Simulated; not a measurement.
In doubt: masses and optical values from hybrid runs of this build are listed as unsure (in some of the runs), which bears on the screening that GW takes from such a start.

Two G0W0 runs on SiSe2 (1T monolayer).

The cell holds 3 atoms: 1 Si and 2 Se. Its edges and angles: a = 3.508 Å, b = 3.508 Å, c = 28.900 Å, α = 90.0°, β = 90.0°, γ = 120.0°. Vacuum lies along c.

```
Si Se
1.0
     3.50824    0.00000    0.00000
    -1.75412    3.03822    0.00000
     0.00000    0.00000   28.90000
Si Se
1 2
Direct
  0.00000 0.00000 0.50000
  0.33333 0.66667 0.54970
  0.66667 0.33333 0.45030
```

The structure was relaxed with PBE. The runs that relaxed it are not among those shown.

The first (start HSE06, 6×6×1 mesh, 277 empty bands, screening to 54 eV, PAW set soft_1 files; 4 threads of Arm Neoverse V1, shared host) gave, on its mesh: starting gap 1.13 eV, G0W0 gap 1.81 eV, mean of 1 + 4πα/V (set by the cell height) 2.16, 4.5 min.

**Question.** The second changes start from HSE06 to PBE and frequency model from contour deformation to plasmon pole. What does it give?

It gave: starting gap 0.49 eV, G0W0 gap 1.42 eV, mean of 1 + 4πα/V (set by the cell height) 2.65, 58 s. The G0W0 gap moves by −0.39 eV, −0.64 eV from the start and +0.26 eV from the correction. Σc changes by +0.13 eV at the valence top and −0.08 eV at the conduction bottom, and Σx − Vxc between them by +0.47 eV.

Limits: not at the basis limit; coarse mesh for a sheet; no spin-orbit coupling.

[Paths, hosts, dates, memory and timing lines, banners, echoed tables and standing remarks are left out of the program output.]

[Logs are printed without paths, hosts, clocks, repeated set-up lines and the standing remarks that a program may print on its own settings, such as how far it seeks lower states.]

[Runs of the session that timed out or met a known fault of the program may be left out.]

[Cells called generated may have been cut or substituted from an entry of the Crystallography Open Database or the Materials Project.]

[Hosts, paths, dates, database ids (printed as entryN), source tags and the programs' standing remarks are cut or masked in the printed files.]
